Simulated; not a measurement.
# Thickness series of a Hf/GaN/NbN junction, part 4 of 6

How fast does the current through Hf/GaN/NbN fall with each added layer? The lower electrode is Hf hcp(0001), the upper one NbN rock salt(111); the barrier is GaN zinc blende(111) (whole bilayers). In the first transport cell, after relaxation, the nearest pair of electrode and barrier is Hf–N at 2.48 Å, at a slant, at the lower face and N–Ga at 2.46 Å, at a slant, at the upper one. All share a net of side 3.209 Å, which strains the lower electrode by +0.3 %, the upper one by +2.7 % and the barrier by -0.3 %, against typed lattice constants near PBE's. The first steps treat the bulk electrodes alone.

PBE DFT, plane waves, PAW files (the session's first sound run).

So far, transmission at the Fermi level (a spin, zone mean): step 5 (the open system: T(E)) 0.0129.

## (6) Conductance, atomic planes in the barrier 4, gap between the electrodes 6.76 Å

Level of this step: PBE DFT, plane waves, PAW files; ballistic transmission by layer matching between semi-infinite leads.

System of this step: Hf/GaN/NbN. The cell holds 30 atoms: 11 Hf, 10 N, 2 Ga and 7 Nb. Cell: a = 3.209 Å, b = 3.209 Å, c = 63.274 Å, α = 90.0°, β = 90.0°, γ = 120.0°. Regions: left electrode, 11 atoms (11 Hf); barrier, 4 atoms (2 N and 2 Ga); right electrode, 15 atoms (8 N and 7 Nb). Vacuum lies along c.

The conductance needs T(E) within ten thermal energies of the Fermi level, on steps under 1.5 kT, and a finer mesh (30×30), since the current can rest on few wavevectors.

Input file input.yaml:

```yaml
crystal:
  lattice:
    - [3.209, 0.0, 0.0]
    - [-1.6045, 2.7790755207, 0.0]
    - [0.0, 0.0, 63.2744733979]
  atoms:
    - { symbol: Hf, position: [0.33333333, 0.66666667, 0.1106291309] }
    - { symbol: Hf, position: [0.0, 0.0, 0.1506824348] }
    - { symbol: Hf, position: [0.33333333, 0.66666667, 0.1907357386] }
    - { symbol: Hf, position: [0.0, 0.0, 0.2307890425] }
    - { symbol: Hf, position: [0.33333333, 0.66666667, 0.2708423463] }
    - { symbol: Hf, position: [0.0, 0.0, 0.3108956502] }
    - { symbol: Hf, position: [0.33333333, 0.66666667, 0.350948954] }
    - { symbol: Hf, position: [0.0, 0.0, 0.3910022579] }
    - { symbol: Hf, position: [0.33333333, 0.66666667, 0.4310555617] }
    - { symbol: Hf, position: [0.0, 0.0, 0.4711088656] }
    - { symbol: Hf, position: [0.33333333, 0.66666667, 0.5095299216] }
    - { symbol: "N", position: [0.66666667, 0.33333333, 0.5356254286] }
    - { symbol: Ga, position: [0.0, 0.0, 0.5485503618] }
    - { symbol: "N", position: [0.0, 0.0, 0.5787874024] }
    - { symbol: Ga, position: [0.33333333, 0.66666667, 0.5906411346] }
    - { symbol: "N", position: [0.66666667, 0.33333333, 0.6162891949] }
    - { symbol: Nb, position: [0.0, 0.0, 0.6347525401] }
    - { symbol: "N", position: [0.33333333, 0.66666667, 0.6543385654] }
    - { symbol: Nb, position: [0.66666667, 0.33333333, 0.6739245907] }
    - { symbol: "N", position: [0.0, 0.0, 0.6935106161] }
    - { symbol: Nb, position: [0.33333333, 0.66666667, 0.7130966414] }
    - { symbol: "N", position: [0.66666667, 0.33333333, 0.7326826667] }
    - { symbol: Nb, position: [0.0, 0.0, 0.752268692] }
    - { symbol: "N", position: [0.33333333, 0.66666667, 0.7718547173] }
    - { symbol: Nb, position: [0.66666667, 0.33333333, 0.7914407426] }
    - { symbol: "N", position: [0.0, 0.0, 0.8110267679] }
    - { symbol: Nb, position: [0.33333333, 0.66666667, 0.8306127932] }
    - { symbol: "N", position: [0.66666667, 0.33333333, 0.8501988185] }
    - { symbol: Nb, position: [0.0, 0.0, 0.8697848438] }
    - { symbol: "N", position: [0.33333333, 0.66666667, 0.8893708691] }
kpoints:
  mp_grid: { grid: [12, 12, 1] }
scf:
  occupations: { method: fermi_dirac, width: 0.1 }
  max_iter: 150
hamiltonian:
  xc: pbe
output:
  transmission:
    kmesh: [30, 30]
    e_range: [-0.26, 0.27]
    de: 0.0375
    leads: [[4, 6], [22, 24]]
```

Launch:

```console
$ dft run input.yaml --threads 4 --pin off --max-ram 10240MiB --backend cpu --events-out ev --progress --plain --runs-dir out
```

Numbers of over 12 decimals in the logs are rounded to 6 here.

The log of the run:

```text
[...]
Crystal: 30 atoms, lattice volume = 564.285 Å³
Basis set: ecut = 420 eV, 11203 PW (Γ)
Bands: 272, of which v1, the nominal top of the filled ones, is band 227 counted from 1 (226 counted from 0)
Symmetry: 6 space group operations
[...]
k-points: 19 of 144 (time reversal used)
[...]
SCF iter   1: F=—  HF=-216222.615738 eV  |F-HF|=—  |Δ(HF+E_count)|=         —  Δρ=2.60e-2  dr2=1.40e3  ethr=1.77e-3  ⟨swp⟩=6.9  Hψ=20093  notcnv=0  defer=16
[...]
SCF iter  12: F=-216219.822499 eV  HF=-216219.822499 eV  |F-HF|=1.78e-8  |Δ(HF+E_count)|=   3.54e-8  Δρ=1.72e-6  dr2=2.68e-8  ethr=2.21e-11  ⟨swp⟩=15.7  Hψ=27094  notcnv=0
SCF 1 converged in 12 iterations: F = -216219.822499 eV  dr2 = 2.68e-8
[...]
transmission: 488 of 4823 steps passed
transmission: 965 of 4823 steps passed
[...]
transmission: 4823 of 4823 steps passed
SCF converged after 12 iterations
Free energy (F): -216219.822499 eV
[...]
Internal energy: -216219.254531 eV  (E = F + TS)
E sigma→0 (E₀):  -216219.538515 eV
Entropy (-TS):   -0.567968 eV (-18.932 meV/atom)
Fermi energy:    14.011704 eV
[...]
--- Band table (eV; the first three rows and the last of 19) ---
  k-point 0: bands = [... 223 lower, 14.0171, 14.1029, 14.1385, 14.3190, 14.3955, 14.4653, 14.4653, 14.5235, ... 41 higher]
  k-point 1: bands = [... 223 lower, 13.9031, 14.0415, 14.1030, 14.1816, 14.3158, 14.3562, 14.4468, 14.5037, ... 41 higher]
  k-point 2: bands = [... 223 lower, 13.8548, 13.8820, 14.0125, 14.0393, 14.0971, 14.1289, 14.1631, 14.2592, ... 41 higher]
  k-point 18: bands = [... 223 lower, 13.6838, 13.7853, 13.7930, 13.7991, 13.8622, 13.8651, 13.9716, 14.0104, ... 41 higher]
--- Transmission ---
  basis      : 85 plane waves across, 53 finite elements along
  points     : 91, standing for a mesh of 30 x 30
  filling    : by the input's occupations and mesh, since the crystals that have channels conduct as metals do. If one of these is a semiconductor, that mesh has misplaced its level
[...]
filled         : 23.2 meV under the level at which it is neutral
    channels       : 6.733333e-1 a spin
    conductance    : 5.8050e14 S/m² at 300 K; may be off by some 0.0 % by where its bands' edges are placed, 7.6 % from the k-mesh, 1.5 % from the distance to neutral
    slowest decay  : 0.0624 /Å at (0.4333, 0.1333)
[...]
filled         : 4.9 meV under the level at which it is neutral
    channels       : 1.842222e0 a spin
[...]
slowest decay  : 0.0032 /Å at (0.2333, 0.2000)
  junction   : crystal 0 to crystal 1, 19.10 to 47.49 Å
    transmission   : 1.307323e-2 a spin
    conductance    : 1.0954e13 S/m² at 300 K (1.0386e13 on every other point, 1.0983e13 on every other energy)
    error estimate : 0.3 % from the energy spacing and 0.9 % from band edges of the leads and from resonances (wavevectors taken as independent; lower de), 13.2 % from the k-mesh, 53.1 % from the steps of its leads' Hamiltonians or their offsets (lay more layers), 3.1 % from the distance to neutral
    resistance     : 9.0115e-2 Ω µm² beyond half of each lead's own
```

Wall time 7.9 min (4 threads of Arm Neoverse V1, shared host); peak memory 4.4 GiB.

This step gave:

- free energy: -216219.8225 eV
- Fermi energy: 14.01 eV
- transmission at the Fermi level (a spin, zone mean): 0.01307
- channels of the lower lead: 0.6733
- channels of the upper lead: 1.842
- ballistic conductance of the lower lead: 5.80e14 S/m²
- potential step in the upper lead: 36.8 meV
- ballistic conductance of the upper lead: 1.61e15 S/m²
- junction conductance: 1.10e13 S/m²
- error estimates by source, in the log's order: 0.3, 0.9, 13.2, 53.1, 3.1 %
- resistance-area product beyond the leads: 0.09012 Ω um²

One spin. Table of transmission, zone mean by energy, zero at the Fermi level:

| energy (eV) | transmission, zone mean |
| --- | --- |
| -0.260 | 0.00557 |
| -0.223 | 0.00599 |
| -0.185 | 0.00906 |
| -0.147 | 0.0125 |
| -0.110 | 0.0101 |
| -0.072 | 0.0105 |
| -0.035 | 0.0119 |
| 0.003 | 0.0131 |
| 0.040 | 0.0130 |
| 0.077 | 0.0140 |
| 0.115 | 0.0152 |
| 0.152 | 0.0158 |
| 0.190 | 0.0185 |
| 0.228 | 0.0197 |
| 0.265 | 0.0238 |

One spin. The open channels, zone mean by energy, zero at the Fermi level:

| energy (eV) | lower lead | upper lead |
| --- | --- | --- |
| -0.260 | 0.5 | 1.91 |
| -0.223 | 0.573 | 1.9 |
| -0.185 | 0.618 | 1.92 |
| -0.147 | 0.631 | 1.89 |
| -0.110 | 0.624 | 1.83 |
| -0.072 | 0.624 | 1.79 |
| -0.035 | 0.624 | 1.80 |
| 0.003 | 0.673 | 1.84 |
| 0.040 | 0.68 | 1.88 |
| 0.077 | 0.707 | 1.94 |
| 0.115 | 0.76 | 1.89 |
| 0.152 | 0.753 | 1.92 |
| 0.190 | 0.873 | 1.90 |
| 0.228 | 0.967 | 1.94 |
| 0.265 | 1.01 | 1.97 |

Transmission over k1 and k2. At 0.0025 eV from the Fermi level.

Ten even steps from '_' (0.000) to '@' (0.335), each cell a mean:
```
____________________________________________________________
____________________________________________________________
____________________________________________________________
____________________________________________________________
____________________________________________________________
____________________________________________________________
____________________..________..____________________________
____________________..__........____________________________
______________________..--++++==::__________________________
______________________..==%%@@%%**--________________________
____________________::__--%%@@%%@@##--__::__________________
________________________..==%%@@@@%%==..____________________
__________________________..--++****==..____________________
______________________________..::::::______________________
______________________________::________::__________________
____________________________________________________________
____________________________________________________________
____________________________________________________________
____________________________________________________________
____________________________________________________________
____________________________________________________________
____________________________________________________________
```
Columns: k1 (b1) from -0.5 to 0.467; rows upwards: k2 (b2) from -0.5 to 0.467.

G = 1.1e13 S/m² (1/G = 0.0913 Ω µm²). The largest error estimate is 53 %, from the leads' potential steps. In the worse lead the potential repeats within 88 meV, which the program flags as too much for a lead, so G carries that doubt. By hand, Landauer's formula with T at one energy: G = (e²/h) ΣT / A = 3.874e-5 S × 0.0261 / 8.918 Å² = 1.1e13 S/m², with T summed over both spins. The printed value averages T over the Fermi window and is 0.96 times this.

## (7) Conductance on a fine mesh, 32 atoms

System of this step: Hf/GaN/NbN. The cell holds 32 atoms: 11 Hf, 11 N, 3 Ga and 7 Nb. Its edges and angles: a = 3.209 Å, b = 3.209 Å, c = 65.915 Å, α = 90.0°, β = 90.0°, γ = 120.0°. Regions: left electrode, 11 atoms (11 Hf); barrier, 6 atoms (3 N and 3 Ga); right electrode, 15 atoms (8 N and 7 Nb). Vacuum lies along c.

Barrier layers are added or taken out in the middle, and the relaxed faces stay.

Input file input.yaml:

```yaml
crystal:
  lattice:
    - [3.209, 0.0, 0.0]
    - [-1.6045, 2.7790755207, 0.0]
    - [0.0, 0.0, 65.9147870307]
  atoms:
    - { symbol: Hf, position: [0.33333333, 0.66666667, 0.1061977185] }
    - { symbol: Hf, position: [0.0, 0.0, 0.1446466285] }
    - { symbol: Hf, position: [0.33333333, 0.66666667, 0.1830955384] }
    - { symbol: Hf, position: [0.0, 0.0, 0.2215444483] }
    - { symbol: Hf, position: [0.33333333, 0.66666667, 0.2599933582] }
    - { symbol: Hf, position: [0.0, 0.0, 0.2984422682] }
    - { symbol: Hf, position: [0.33333333, 0.66666667, 0.3368911781] }
    - { symbol: Hf, position: [0.0, 0.0, 0.375340088] }
    - { symbol: Hf, position: [0.33333333, 0.66666667, 0.4137889979] }
    - { symbol: Hf, position: [0.0, 0.0, 0.4522379079] }
    - { symbol: Hf, position: [0.33333333, 0.66666667, 0.489119952] }
    - { symbol: "N", position: [0.66666667, 0.33333333, 0.5141701652] }
    - { symbol: Ga, position: [0.0, 0.0, 0.5265773711] }
    - { symbol: "N", position: [0.0, 0.0, 0.5556032227] }
    - { symbol: Ga, position: [0.33333333, 0.66666667, 0.5665811108] }
    - { symbol: "N", position: [0.33333333, 0.66666667, 0.5956596918] }
    - { symbol: Ga, position: [0.66666667, 0.33333333, 0.6070386054] }
    - { symbol: "N", position: [0.0, 0.0, 0.631659295] }
    - { symbol: Nb, position: [0.33333333, 0.66666667, 0.6493830637] }
    - { symbol: "N", position: [0.66666667, 0.33333333, 0.668184542] }
    - { symbol: Nb, position: [0.0, 0.0, 0.6869860203] }
    - { symbol: "N", position: [0.33333333, 0.66666667, 0.7057874986] }
    - { symbol: Nb, position: [0.66666667, 0.33333333, 0.7245889769] }
    - { symbol: "N", position: [0.0, 0.0, 0.7433904552] }
    - { symbol: Nb, position: [0.33333333, 0.66666667, 0.7621919335] }
    - { symbol: "N", position: [0.66666667, 0.33333333, 0.7809934117] }
    - { symbol: Nb, position: [0.0, 0.0, 0.79979489] }
    - { symbol: "N", position: [0.33333333, 0.66666667, 0.8185963683] }
    - { symbol: Nb, position: [0.66666667, 0.33333333, 0.8373978466] }
    - { symbol: "N", position: [0.0, 0.0, 0.8561993249] }
    - { symbol: Nb, position: [0.33333333, 0.66666667, 0.8750008032] }
    - { symbol: "N", position: [0.66666667, 0.33333333, 0.8938022815] }
kpoints:
  mp_grid: { grid: [12, 12, 1] }
scf:
  occupations: { method: fermi_dirac, width: 0.1 }
  max_iter: 150
hamiltonian:
  xc: pbe
output:
  transmission:
    kmesh: [30, 30]
    e_range: [-0.26, 0.27]
    de: 0.0375
    leads: [[4, 6], [24, 26]]
```

The log of the run:

```text
[...]
Crystal: 32 atoms, lattice volume = 587.832 Å³
Basis set: ecut = 420 eV, 11657 PW (Γ)
Bands: 283, of which v1, the nominal top of the filled ones, is band 236 counted from 1 (235 counted from 0)
Symmetry: 6 space group operations
[...]
k-points: 19 of 144 (time reversal used)
[...]
SCF iter   1: F=—  HF=-220390.763111 eV  |F-HF|=—  |Δ(HF+E_count)|=         —  Δρ=2.71e-2  dr2=1.74e3  ethr=1.77e-3  ⟨swp⟩=7.1  Hψ=21064  notcnv=0  defer=31
[...]
SCF iter  12: F=-220387.657559 eV  HF=-220387.657559 eV  |F-HF|=1.85e-8  |Δ(HF+E_count)|=   1.94e-8  Δρ=1.28e-6  dr2=3.48e-8  ethr=2.12e-11  ⟨swp⟩=3.0  Hψ=11645  notcnv=0
SCF 1 converged in 12 iterations: F = -220387.657559 eV  dr2 = 3.48e-8
[...]
transmission: 506 of 5005 steps passed
transmission: 1001 of 5005 steps passed
[...]
transmission: 5005 of 5005 steps passed
SCF converged after 12 iterations
Free energy (F): -220387.657559 eV
[...]
Internal energy: -220387.085646 eV  (E = F + TS)
E sigma→0 (E₀):  -220387.371603 eV
Entropy (-TS):   -0.571913 eV (-17.872 meV/atom)
Fermi energy:    13.908939 eV
[...]
--- Band table (eV; the first three rows and the last of 19) ---
  k-point 0: bands = [... 232 lower, 13.9037, 13.9813, 14.0302, 14.1570, 14.2863, 14.3414, 14.3664, 14.3664, ... 43 higher]
  k-point 1: bands = [... 232 lower, 13.8047, 13.9298, 13.9802, 14.0781, 14.1802, 14.2484, 14.2668, 14.3987, ... 43 higher]
  k-point 2: bands = [... 232 lower, 13.7496, 13.7841, 13.8982, 13.9353, 13.9916, 14.0229, 14.0738, 14.1592, ... 43 higher]
  k-point 18: bands = [... 232 lower, 13.5861, 13.6818, 13.6890, 13.7020, 13.7576, 13.7617, 13.8665, 13.9065, ... 43 higher]
--- Transmission ---
  basis      : 85 plane waves across, 55 finite elements along
  points     : 91, standing for a mesh of 30 x 30
[...]
filled         : 23.2 meV under the level at which it is neutral
    channels       : 6.733333e-1 a spin
[...]
slowest decay  : 0.0624 /Å at (0.4333, 0.1333)
[...]
filled         : 5.4 meV under the level at which it is neutral
    channels       : 1.842222e0 a spin
[...]
slowest decay  : 0.0032 /Å at (0.2333, 0.2000)
  junction   : crystal 0 to crystal 1, 19.10 to 50.13 Å
    transmission   : 1.189320e-2 a spin
[...]
resistance     : 9.6726e-2 Ω µm² beyond half of each lead's own
```

Wall time 8.2 min (4 threads); peak memory 4.6 GiB.

This step gave:

| Quantity | Value |
| --- | --- |
| free energy | -220387.6576 eV |
| Fermi energy | 13.91 eV |
| transmission at the Fermi level (a spin, zone mean) | 0.01189 |
| ballistic conductance of the lower lead | 5.81e14 S/m² |
| potential step in the upper lead | 37.1 meV |
| ballistic conductance of the upper lead | 1.60e15 S/m² |
| junction conductance | 1.02e13 S/m² |
| error estimates by source, in the log's order | 1.7, 1, 9.6, 64.4, 9.7 % |
| resistance-area product beyond the leads | 0.09673 Ω um² |

One spin. The transmission, zone mean by energy, zero at the Fermi level:

| energy (eV) | transmission, zone mean |
| --- | --- |
| -0.260 | 0.00301 |
| -0.223 | 0.00308 |
| -0.185 | 0.00508 |
| -0.147 | 0.00631 |
| -0.110 | 0.00706 |
| -0.072 | 0.00792 |
| -0.035 | 0.0100 |
| 0.003 | 0.0119 |
| 0.040 | 0.0135 |
| 0.077 | 0.0159 |
| 0.115 | 0.0176 |
| 0.152 | 0.0209 |
| 0.190 | 0.0235 |
| 0.228 | 0.0300 |
| 0.265 | 0.0323 |

One spin. Open channels, zone mean against energy, zero at the Fermi level:

| energy (eV) | lower lead | upper lead |
| --- | --- | --- |
| -0.260 | 0.5 | 1.91 |
| -0.223 | 0.573 | 1.9 |
| -0.185 | 0.618 | 1.92 |
| -0.147 | 0.631 | 1.91 |
| -0.110 | 0.624 | 1.86 |
| -0.072 | 0.624 | 1.79 |
| -0.035 | 0.624 | 1.80 |
| 0.003 | 0.673 | 1.84 |
| 0.040 | 0.68 | 1.86 |
| 0.077 | 0.707 | 1.94 |
| 0.115 | 0.76 | 1.89 |
| 0.152 | 0.753 | 1.92 |
| 0.190 | 0.873 | 1.90 |
| 0.228 | 0.967 | 1.94 |
| 0.265 | 1.01 | 1.97 |

Transmission over k1 and k2. At 0.0025 eV from the Fermi level; zeros and values more than six decades under the largest are shown at that floor.

log10 of the mean of each cell; the least values stand at a floor. Values, 12 rows by 16 columns:
```
-6.4 -6.4 -6.4 -4.8 -3.6 -4.7 -6.4 -6.4 -6.4 -6.4 -3.3 -3.1 -2.8 -3.1 -3.1 -3.9
-3.5 -6.4 -6.4 -6.4 -6.4 -6.4 -6.4 -6.4 -6.4 -6.4 -3.3 -3.1 -3.3 -3.3 -3.3 -3.1
-3.2 -4.7 -6.4 -6.4 -6.4 -6.4 -6.4 -6.4 -6.4 -6.4 -6.4 -3.4 -2.7 -3.1 -3.2 -2.8
-3.2 -4.7 -6.4 -6.4 -3.3 -2.0 -2.7 -2.4 -2.1 -3.7 -6.4 -4.2 -3.5 -3.2 -3.0 -3.0
-6.4 -6.4 -6.4 -6.4 -3.4 -2.2 -1.1 -0.8 -1.1 -2.0 -3.4 -6.4 -6.4 -6.4 -6.4 -6.4
-6.4 -6.4 -6.4 -6.4 -3.2 -1.9 -0.9 -0.5 -0.5 -0.8 -1.8 -2.5 -6.4 -6.4 -6.4 -6.4
-6.4 -6.4 -6.4 -6.4 -6.4 -2.7 -1.8 -0.8 -0.5 -0.6 -1.3 -2.5 -6.4 -6.4 -6.4 -6.4
-3.2 -3.3 -3.2 -3.9 -6.4 -6.4 -3.8 -2.1 -1.4 -1.3 -1.8 -2.3 -6.4 -6.4 -6.4 -6.4
-3.0 -3.1 -3.3 -3.0 -3.1 -5.0 -6.4 -6.4 -2.9 -3.0 -2.8 -3.3 -6.4 -6.4 -6.4 -3.5
-3.0 -2.9 -3.3 -3.0 -3.0 -3.4 -6.4 -6.4 -6.4 -6.4 -6.4 -6.4 -6.4 -6.4 -6.4 -4.8
-3.4 -3.1 -3.3 -3.1 -3.3 -3.0 -6.4 -6.4 -6.4 -6.4 -6.4 -6.4 -6.4 -6.4 -6.4 -6.4
-6.4 -4.0 -3.1 -2.9 -2.9 -3.0 -6.4 -6.4 -6.4 -6.4 -3.7 -3.3 -3.2 -3.5 -6.4 -6.4
```
Columns: k1 (b1) from -0.5 to 0.467; rows upwards: k2 (b2) from -0.5 to 0.467.

G = 1.0e13 S/m² (1/G = 0.0979 Ω µm²), 0.93 times the step before of this kind, a change inside the error estimates. The largest error estimate is 64 %, from the leads' potential steps. In the worse lead the potential repeats within 88 meV, which the program flags as too much for a lead, so G carries that doubt.

(Continued in part 5 of 6.)

[Logs are printed without paths, hosts, clocks, repeated set-up lines and the standing remarks that a program may print on its own settings, such as how far it seeks lower states.]

[Hosts, paths, dates, database ids (printed as entryN), source tags and the programs' standing remarks are cut or masked in the printed files.]
